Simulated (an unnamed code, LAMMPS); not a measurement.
# Glassy 71SiO2-12Al2O3-17CaO (mol %) (74 atoms) in motion, part 2 of 2

How do the atoms of glassy 71SiO2-12Al2O3-17CaO (mol %) (74 atoms) move, and what local order do they keep?

unnamed code; Kohn-Sham DFT, PBE, PAW (set soft_2), plane waves.

The cell: 17 Si, 6 Al, 4 Ca and 47 O. The quench rate of 500 K/ps is orders of magnitude faster than experiment. The network of bonds at the start is that of the classical potential that made the cell. The Brillouin zone is sampled at Γ only, in a cell whose shortest periodic width is 10 Å.

So far, density (g/cm³): step 4 (distances and neighbours late in the run) 2.72.

### Step 5. Single point at the last frame

The last frame is solved once more, with the analyses that the dynamics left out.

File input.yaml:

```yaml
crystal:
  lattice:
    - [9.81697, 0.0, 0.0]
    - [0.0, 9.81697, 0.0]
    - [0.0, 0.0, 9.81697]
  atoms:
    - { symbol: Si, position: [0.83224, 0.28889, 0.64392] }
    - { symbol: Si, position: [0.83564, 0.49143, 0.25441] }
    - { symbol: Si, position: [0.78926, 0.57116, 0.56686] }
    - { symbol: Si, position: [0.71878, 0.80853, 0.92298] }
    - { symbol: Si, position: [0.98147, 0.17866, 0.92039] }
    - { symbol: Si, position: [0.82475, 0.19397, 0.20852] }
    - { symbol: Si, position: [0.88485, 0.95157, 0.42001] }
    - { symbol: Si, position: [0.3686, 0.87377, 0.7341] }
[... 62 atom lines left out ...]
    - { symbol: O, position: [0.32717, 0.61209, 0.52616] }
    - { symbol: O, position: [0.86508, 0.82179, 0.98225] }
    - { symbol: O, position: [0.60696, 0.87818, 0.01297] }
    - { symbol: O, position: [0.73517, 0.18216, 0.56759] }
kpoints:
  mp_grid: { grid: [1, 1, 1] }
hamiltonian:
  xc: pbe
scf:
  occupations: { method: fermi_dirac, width: 0.025 }
output:
  forces: true
  stress: true
  populations: true
  dos:
    method: { smearing: { sigma: 0.15 } }
    de: 0.1
    projected: { site_lists: { Al: [Al], Ca: [Ca], O: [O], Si: [Si] } }
  eigenvalues: true
  write_density: true
  write_potential: true
  volumetric_format: npy
  elf: true
```

On the command line:

```bash
dft run input.yaml --threads 4 --pin off --max-ram 8192MiB --backend cpu --events-out ev --progress --plain --runs-dir out
```

Wall time 9.1 s (4 threads of Intel Xeon Platinum 8259CL at 2.50GHz (Skylake/Cascade Lake), shared host); peak memory 1.2 GiB.

Read from the output:

* free energy: -48057.9186 eV
* free energy per atom: -649.4313 eV/atom
* SCF cycles: 9
* pressure: 3.133 GPa
* r.m.s. force component: 1.013 eV/Å
* longest force: 4.425 eV/Å
* Fermi energy: 6.523 eV
* gap (highest filled to lowest empty level): 3.474 eV
* spilling of the projection: 0.01272

Neighbours are counted within 2.12 Å (O-Si), 2.27 Å (O-Al), 3.08 Å (O-Ca), the cutoffs taken from the dynamics.

Length of the force by element and coordination:

| element | coordination | atoms | mean length of the force (eV/Å) | spread | least | most |
| --- | --- | --- | --- | --- | --- | --- |
| Al | all | 6 | 1.48 | 0.571 | 0.443 | 2.12 |
| Al | 4 | 5 | 1.69 | 0.366 | 1.21 | 2.12 |
| Al | 5 | 1 | 0.443 | 0 | 0.443 | 0.443 |
| Ca | all | 4 | 0.707 | 0.287 | 0.439 | 1.16 |
| Ca | 6 | 1 | 1.16 | 0 | 1.16 | 1.16 |
| Ca | 7 | 3 | 0.557 | 0.140 | 0.439 | 0.753 |
| O | all | 47 | 1.41 | 0.658 | 0.407 | 3.27 |
| O | 1 | 1 | 1.32 | 0 | 1.32 | 1.32 |
| O | 2 | 21 | 1.29 | 0.635 | 0.407 | 3.27 |
| O | 3 | 23 | 1.51 | 0.692 | 0.624 | 3.05 |
| O | 4 | 2 | 1.40 | 0.412 | 0.985 | 1.81 |
| Si | all | 17 | 2.19 | 0.957 | 0.661 | 4.42 |

Löwdin charges by element and coordination (they lack the spilled electrons, 0.070 e an atom on average):

| element | coordination | atoms | mean charge (e) | spread | least | most |
| --- | --- | --- | --- | --- | --- | --- |
| Al | all | 6 | 1.32 | 0.0409 | 1.26 | 1.38 |
| Al | 4 | 5 | 1.32 | 0.0447 | 1.26 | 1.38 |
| Al | 5 | 1 | 1.33 | 0 | 1.33 | 1.33 |
| Ca | all | 4 | 1.81 | 0.014 | 1.79 | 1.83 |
| Ca | 6 | 1 | 1.83 | 0 | 1.83 | 1.83 |
| Ca | 7 | 3 | 1.80 | 0.0106 | 1.79 | 1.82 |
| O | all | 47 | -0.838 | 0.0594 | -0.988 | -0.756 |
| O | 1 | 1 | -0.869 | 0 | -0.869 | -0.869 |
| O | 2 | 21 | -0.805 | 0.0475 | -0.988 | -0.756 |
| O | 3 | 23 | -0.861 | 0.0568 | -0.973 | -0.793 |
| O | 4 | 2 | -0.905 | 3.0e-4 | -0.905 | -0.904 |
| Si | all | 17 | 1.73 | 0.0445 | 1.62 | 1.78 |

Density of states as counts of states in windows of 1 eV (from the Fermi level), total and the larger projections:

| from (eV) | to (eV) | total | O p | Si p |
| --- | --- | --- | --- | --- |
| -14 | -13 | 0.0 | 0.0 | 0.0 |
| -13 | -12 | 1.8 | 1.2 | 0.1 |
| -12 | -11 | 8.3 | 5.6 | 0.4 |
| -11 | -10 | 9.6 | 6.6 | 0.8 |
| -10 | -9 | 13.8 | 10.0 | 1.6 |
| -9 | -8 | 23.3 | 17.8 | 3.6 |
| -8 | -7 | 25.9 | 20.3 | 3.0 |
| -7 | -6 | 35.2 | 29.1 | 2.5 |
| -6 | -5 | 49.1 | 44.0 | 1.7 |
| -5 | -4 | 54.3 | 50.6 | 1.1 |
| -4 | -3 | 44.7 | 42.5 | 0.6 |
| -3 | -2 | 12.8 | 12.2 | 0.2 |
| -2 | -1 | 3.4 | 3.2 | 0.1 |
| -1 | 1 | 0.0 | 0.0 | 0.0 |
| 1 | 2 | 2.0 | 0.0 | 0.0 |
| 2 | 3 | 1.2 | 0.1 | 0.1 |
| 3 | 4 | 18.9 | 1.0 | 1.8 |
| 4 | 5 | 30.2 | 2.0 | 4.1 |

Between -26 and -14 eV lie 118 more states.

The levels nearest the highest filled one (over half full), pooled over k-points and spins:

| level less the highest filled one (eV) | occupation |
| --- | --- |
| -0.981 | 2 |
| -0.911 | 2 |
| -0.841 | 2 |
| -0.793 | 2 |
| -0.215 | 2 |
| 0 | 2 |
| 3.47 | 0 |
| 4.71 | 0 |
| 5.04 | 0 |
| 5.07 | 0 |
| 5.18 | 0 |
| 5.32 | 0 |

Valence density in the bc plane at fractional x = 0.485, with atoms of Si and Al and Ca and O within 0.2 Å of it. It is the smooth field of the valence electrons, not physical close to the nuclei.

Values in e/Å³, 13 rows by 16 columns, each cell a mean:
```
0.2 1.1 3.8 1.8 0.3 0.2 0.2 0.1 0.0 0.0 0.0 0.0 0.0 0.1 0.2 0.1
0.1 0.1 0.4 0.3 0.1 0.3 0.2 0.1 0.0 0.0 0.0 0.0 0.0 0.0 0.1 0.2
0.1 0.1 0.6 1.1 0.5 0.2 0.1 0.1 0.3 0.2 0.1 0.1 0.1 0.1 0.1 0.1
0.1 0.2 1.4 2.4 0.6 0.1 0.1 1.6 4.4 1.9 0.1 0.1 0.1 0.5 0.9 0.3
0.1 0.1 0.4 0.5 0.2 0.1 0.2 1.5 4.2 1.8 0.1 0.0 0.2 2.4 5.2 1.2
0.1 0.1 0.1 0.1 0.3 1.5 1.7 0.4 0.3 0.1 0.0 0.0 0.1 0.9 1.9 0.5
0.9 2.1 0.7 0.2 0.5 3.9 4.6 0.6 0.1 0.0 0.0 0.0 0.0 0.1 0.1 0.1
2.3 5.4 1.4 0.1 0.1 0.6 0.7 0.2 0.0 0.0 0.0 0.1 0.2 0.3 0.2 0.3
0.6 0.8 0.3 0.1 0.1 0.1 0.1 0.1 0.1 0.1 0.1 0.1 0.4 0.6 0.2 0.2
0.6 0.3 0.1 0.1 0.3 0.3 0.1 0.0 0.1 0.1 0.3 0.6 0.3 0.1 0.1 0.3
1.2 0.7 0.2 0.1 0.2 0.2 0.1 0.0 0.0 0.1 1.6 3.4 1.1 0.1 0.1 0.4
0.4 0.3 0.4 0.3 0.1 0.1 0.0 0.0 0.0 0.1 0.6 1.3 0.5 0.1 0.1 0.2
0.2 1.3 4.3 1.7 0.2 0.1 0.0 0.0 0.0 0.0 0.0 0.1 0.1 0.2 0.2 0.1
```
Columns run along b (9.8 Å), rows up along c (9.8 Å). Atoms in or near the plane, at fractional coordinates: Si at (0.26, 0.87), Al at (0.20, 0.18), Ca at (0.52, 0.68), O at (0.89, 0.63), O at (0.08, 0.43), O at (0.37, 0.50), O at (0.15, 0.99).

Electrostatic potential energy in the bc plane at fractional x = 0.485, with atoms of Si and Al and Ca and O within 0.2 Å of it. With pseudopotentials it is smooth inside the atoms' cores, unlike the true potential.

Ten even steps from '_' (-41 eV) to '@' (10 eV), each cell a mean:
```
**%%##::__..++####%%@@@@@@@@@@@@@@@@@@@@@@@@@@@@%%**++++
%%@@@@##++==::..::**%%@@@@@@@@@@@@@@@@@@@@@@@@@@@@%%####
@@@@@@@@%%--______==%%@@@@@@@@@@@@@@@@@@@@@@@@@@@@@@@@@@
@@@@@@@@%%==______==%%@@@@@@@@@@@@@@@@@@@@@@@@@@@@@@@@@@
@@@@@@@@%%**==--==##%%@@%%%%%%%%%%@@@@@@@@@@@@@@%%@@@@@@
@@@@@@@@##==++##%%%%@@%%##**====**%%@@@@@@@@@@%%%%%%@@@@
@@@@@@@@**--==%%@@@@@@%%**::____::**%%@@@@@@@@%%%%%%%%@@
@@@@@@@@%%**##@@@@@@@@%%++______..++%%@@@@@@@@##----**@@
@@@@@@@@%%%%%%%%@@@@@@%%##--____--##%%@@@@@@@@==____--@@
@@@@@@%%##****##%%@@@@@@%%##++**##%%@@@@@@@@@@**::::++@@
@@@@@@%%**++++##%%++--==%%@@%%%%@@@@@@@@@@@@@@@@%%%%@@@@
@@@@%%%%##****####..__..**@@@@@@@@@@@@@@@@@@@@@@@@@@@@@@
%%--::--##%%%%%%%%--..::##@@@@@@@@@@@@@@@@@@@@@@@@@@@@@@
**..__..##@@@@@@@@%%####%%@@@@@@@@@@@@@@@@@@@@@@@@@@%%%%
**--::==%%@@@@@@@@@@%%%%%%%%@@@@@@@@@@@@@@@@@@@@@@%%####
**##%%%%@@@@@@@@@@@@@@%%%%@@@@@@@@@@@@@@@@@@%%%%%%%%##**
##%%%%@@%%%%%%@@@@@@@@@@@@@@@@@@@@@@%%%%%%%%@@@@@@%%####
%%%%%%%%##****%%@@@@@@@@@@@@@@@@@@%%##****##%%@@@@@@%%%%
####%%**++******%%@@@@@@@@@@@@@@%%##++::::++##%%@@@@@@%%
****##****%%##**##@@@@@@@@@@@@@@%%**::____--**%%@@@@@@%%
%%%%%%**++******##@@@@@@@@@@@@@@%%##--....==##%%%%%%%%%%
##%%%%%%******##%%@@@@@@@@@@@@@@%%%%##++**##%%%%%%##****
++##%%**==++%%%%@@@@@@@@@@@@@@@@@@%%%%%%%%%%@@@@##**++++
++##**..__..**%%@@@@@@@@@@@@@@@@@@@@@@@@@@@@@@@@##++****
```
Columns run along b (9.8 Å; values clipped at the 3rd and 97th percentile), rows up along c (9.8 Å). Atoms in or near the plane, at fractional coordinates: Si at (0.26, 0.87), Al at (0.20, 0.18), Ca at (0.52, 0.68), O at (0.89, 0.63), O at (0.08, 0.43), O at (0.37, 0.50), O at (0.15, 0.99).

Mean Löwdin charges: Al +1.32, Ca +1.81, O -0.84, Si +1.73 e (they miss 1.3 % of the electrons, so they add up to more than the cell's charge).

Local excerpt of 10 atoms (numbers count through the whole input) about O62, which has 4 bonded neighbours where the commonest count for O is 3; x, y, z are measured from there.

| atom | x | y | z | distance (Å) | bonds | Löwdin charge (e) | Fx | Fy | Fz (eV/Å) |
| --- | --- | --- | --- | --- | --- | --- | --- | --- | --- |
| O62 | 0.00 | 0.00 | 0.00 | 0.00 | 4 | -0.91 | -0.47 | -0.48 | 0.72 |
| Si8 | 0.10 | 1.58 | -0.46 | 1.65 | 4 | 1.70 | 0.57 | 1.27 | -1.65 |
| Al22 | -0.93 | -0.05 | 1.54 | 1.80 | 4 | 1.27 | -0.38 | -1.36 | 1.58 |
| Ca25 | 1.27 | -1.85 | -0.95 | 2.44 | 7 | 1.79 | -0.02 | -0.13 | -0.42 |
| Ca27 | -2.25 | -0.35 | -1.20 | 2.57 | 7 | 1.80 | -0.39 | -0.22 | -0.60 |
| O32 | 1.37 | 1.71 | -1.47 | 2.64 | 2 | -0.78 | 1.78 | -0.18 | -0.11 |
| O65 | -1.10 | 1.93 | -1.54 | 2.70 | 3 | -0.83 | -0.64 | -1.38 | 0.99 |
| O66 | 0.14 | 2.58 | 0.77 | 2.70 | 2 | -0.81 | -0.78 | -0.68 | -0.65 |
| O71 | -0.31 | -0.99 | -2.50 | 2.71 | 3 | -0.96 | -0.20 | 0.30 | 0.63 |
| O47 | -2.47 | 0.56 | 0.95 | 2.71 | 3 | -0.89 | 0.41 | 0.00 | -1.20 |

The column of bonds counts only the pairs O-Si within 2.12 Å, O-Al within 2.27 Å, O-Ca within 3.08 Å; other neighbours, such as metal atoms beside each other in a compound, aren't counted, and periodic images can show an atom twice.

### Step 6. Another try, on a changed input

A doubtful change is made on purpose, to see how the program answers.

File input.yaml:

```yaml
crystal:
  lattice:
    - [9.81697, 0.0, 0.0]
    - [0.0, 9.81697, 0.0]
    - [0.0, 0.0, 9.81697]
  atoms:
    - { symbol: Si, position: [0.83224, 0.28889, 0.64392] }
    - { symbol: Si, position: [0.83564, 0.49143, 0.25441] }
    - { symbol: Si, position: [0.78926, 0.57116, 0.56686] }
    - { symbol: Si, position: [0.71878, 0.80853, 0.92298] }
    - { symbol: Si, position: [0.98147, 0.17866, 0.92039] }
    - { symbol: Si, position: [0.82475, 0.19397, 0.20852] }
    - { symbol: Si, position: [0.88485, 0.95157, 0.42001] }
    - { symbol: Si, position: [0.3686, 0.87377, 0.7341] }
[... 62 atom lines left out ...]
    - { symbol: O, position: [0.32717, 0.61209, 0.52616] }
    - { symbol: O, position: [0.86508, 0.82179, 0.98225] }
    - { symbol: O, position: [0.60696, 0.87818, 0.01297] }
    - { symbol: O, position: [0.73517, 0.18216, 0.56759] }
kpoints:
  mp_grid: { grid: [1, 1, 1] }
hamiltonian:
  xc: pbe
scf:
  occupations: { method: fermi_dirac, width: 0.025 }
  max_iter: 80
output:
  forces: true
```

Elapsed: 0.03 s, on 4 threads; peak memory 0.045 GiB.

The program refused the input before any cycle.

The program's message: “Error: atoms 13 (Si) and 54 (O) coincide: fractional positions [0.19324, 0.40521, 0.87126] and [0.19324, 0.40521, 0.87126] are 0.00e0 Å apart, within the symmetry tolerance 1e-5 (fractional) on every …”

The fault in the input: atoms that overlap (crystal.atoms[54].position = [0.19324, 0.40521, 0.87126]). The fix is to restore the position.

### Step 7. Other settings

Changed here: hamiltonian.pseudopotentials.kind = "paw", hamiltonian.pseudopotentials.source = "jth", magnetization.spin_polarized = true and starting moments = "other".

This step: Kohn-Sham DFT, PBE, PAW (jth set), plane waves (unnamed code).

File input.yaml:

```yaml
crystal:
  lattice:
    - [9.81697, 0.0, 0.0]
    - [0.0, 9.81697, 0.0]
    - [0.0, 0.0, 9.81697]
  atoms:
    - { symbol: Si, position: [0.83224, 0.28889, 0.64392], spin: -4.0 }
    - { symbol: Si, position: [0.83564, 0.49143, 0.25441], spin: 0.5 }
    - { symbol: Si, position: [0.78926, 0.57116, 0.56686], spin: 1.0 }
    - { symbol: Si, position: [0.71878, 0.80853, 0.92298], spin: 1.0 }
    - { symbol: Si, position: [0.98147, 0.17866, 0.92039], spin: -2.0 }
    - { symbol: Si, position: [0.82475, 0.19397, 0.20852], spin: 1.0 }
    - { symbol: Si, position: [0.88485, 0.95157, 0.42001], spin: -2.0 }
    - { symbol: Si, position: [0.3686, 0.87377, 0.7341], spin: 1.0 }
[... 62 atom lines left out ...]
    - { symbol: O, position: [0.32717, 0.61209, 0.52616], spin: -4.0 }
    - { symbol: O, position: [0.86508, 0.82179, 0.98225], spin: -0.5 }
    - { symbol: O, position: [0.60696, 0.87818, 0.01297], spin: 1.0 }
    - { symbol: O, position: [0.73517, 0.18216, 0.56759], spin: -2.0 }
kpoints:
  mp_grid: { grid: [1, 1, 1] }
hamiltonian:
  xc: pbe
  pseudopotentials: { kind: paw, source: jth }
scf:
  occupations: { method: fermi_dirac, width: 0.025 }
output:
  forces: true
  stress: true
  populations: intrinsic
  dos:
    method: { smearing: { sigma: 0.08 } }
    de: 0.1
    projected: { site_lists: { Al: [Al], Ca: [Ca], O: [O], Si: [Si] } }
  eigenvalues: true
magnetization:
  spin_polarized: true
```

Run time: 2.8 min. Hardware: 4 threads; peak memory 7.6 GiB; 11 min of CPU time.

The program notes that it cut back its work space to fit the memory limit and starting moments were not kept. Further notices: radial quadrature taken.

Geometry and reference: those of the single point at the last frame.

Forces differ from those of the single point at the last frame by 85 meV/Å r.m.s., 8.4 % of their size; the pressure by -1.0 GPa and the gap by -0.0058 eV. It took 2.8 min and 18 cycles; the reference's time can't be set against it, since the two runs asked for unlike analyses.

### Step 8. Summary of results

| Property | Result |
| --- | --- |
| mean temperature, second half | 360.1 K |
| temperature swing, second half | 42.69 K |
| slope of the conserved energy against time, by least squares | -0.3263 meV/atom/ps |
| free energy per atom | -649.4313 eV/atom |
| pressure | 3.133 GPa |
| r.m.s. force component | 1.013 eV/Å |
| gap (highest filled to lowest empty level) | 3.474 eV |
| wall time of the 3 DFT runs | 12 min |

**Reading.** Over the second half of 200 fs the temperature averages 360 K with swings of 43 K r.m.s. The conserved energy stays within 0.13 meV/atom, peak to peak. The mean temperature of 360 K lies well off the 300 K of the input, so the thermostat hasn't yet brought the run to equilibrium. The count of bonds goes from 120 in the first frame to 120 in the last, by one set of cutoffs: 3 pairs passed out of them and 3 came within. The run spans 0.20 ps, too short for its means to be equilibrium values. With the cutoffs above, 83 % of Al atoms have 4, 75 % of Ca atoms have 7, 49 % of O atoms have 3 and all Si atoms have 4 bonded neighbours. 89 % of the oxygens bridge two formers (Si and Al) and 6 % are non-bridging; 4 % join three.

The highest filled and lowest empty levels differ by 3.47 eV (at Γ alone); a semilocal functional tends to put such gaps too low. In a disordered cell it changes from sample to sample, and tail or defect levels can set it.

Caveats: The network of bonds at the start is that of the classical potential that made the cell; in DFT 3 of its 120 bonded pairs passed out of the cutoffs and 3 came within them. The stress is far from hydrostatic: its diagonal is 4.3, 1.1, 3.9 GPa, compression counted positive. The pressure of 3.1 GPa is that of one thermal frame at a volume set beforehand, without the kinetic term.

[Logs are printed without paths, hosts, clocks, repeated set-up lines and the standing remarks that a program may print on its own settings, such as how far it seeks lower states.]

[Hosts, paths, dates, database ids (printed as entryN), source tags and the programs' standing remarks are cut or masked in the printed files.]
